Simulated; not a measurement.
```json
{"subject": "Gap series from Al(111) / 3.5 Å vacuum / Al(111)", "lattice_ang": [[2.8623, 0.0, 0.0], [-1.4312, 2.4789, 0.0], [0.0, 0.0, 64.2419]], "atoms": [["Al", 0.0, 0.0, 0.109], ["Al", 0.3333, 0.6667, 0.1453], ["Al", 0.6667, 0.3333, 0.1817], ["Al", 0.0, 0.0, 0.2181], ["Al", 0.3333, 0.6667, 0.2545], ["Al", 0.6667, 0.3333, 0.2909], ["Al", 0.0, 0.0, 0.3272], ["Al", 0.3333, 0.6667, 0.3636], ["Al", 0.6667, 0.3333, 0.4], ["Al", 0.0, 0.0, 0.4364], ["Al", 0.3333, 0.6667, 0.4728], ["Al", 0.0, 0.0, 0.5272], ["Al", 0.3333, 0.6667, 0.5636], ["Al", 0.6667, 0.3333, 0.6], ["Al", 0.0, 0.0, 0.6364], ["Al", 0.3333, 0.6667, 0.6728], ["Al", 0.6667, 0.3333, 0.7091], ["Al", 0.0, 0.0, 0.7455], ["Al", 0.3333, 0.6667, 0.7819], ["Al", 0.6667, 0.3333, 0.8183], ["Al", 0.0, 0.0, 0.8547], ["Al", 0.3333, 0.6667, 0.891]], "method": "plane-wave DFT, LDA, PAW files; density and current solved under bias between two reservoirs (Landauer), atoms on ideal sites", "program": "unnamed code", "settings_of_one_run": "cutoff 420 eV, 8×8×1 k-mesh, Fermi-Dirac occupations, smearing width 0.1 eV, left face Al(111), right face Al(111), gap 3.5 A, plane to plane", "cost": "4 runs, 5.2 min in all on 8 threads of Intel Xeon Platinum 8488C (Sapphire Rapids), shared host (the runs of this entry)", "notes": "The program’s warnings: xc potential rough in thin density. On every other k-point the current at 4.5 Å differs by up to 2.8 % (at 0.5 V), a sign, though no proof, that the mesh serves.", "results": {"i_v_at_0p25_v_gap_3p5_a": "0.6147 G0 per cell", "i_v_at_0p25_v_gap_4p5_a": "0.1732 G0 per cell", "i_v_at_0p25_v_gap_5p5_a": "0.03584 G0 per cell", "i_v_at_0p25_v_gap_6p5_a": "0.005713 G0 per cell", "decay_constant_beta_over_all_gaps": "1.56 Å⁻¹", "decay_constant_beta_between_the_two_widest_gaps": "1.84 Å⁻¹", "apparent_barrier_2beta_2_8m_from_the_widest_gaps": "3.21 eV"}}
```

[Logs are printed without paths, hosts, clocks, repeated set-up lines and the standing remarks that a program may print on its own settings, such as how far it seeks lower states.]

[Hosts, paths, dates, database ids (printed as entryN), source tags and the programs' standing remarks are cut or masked in the printed files.]
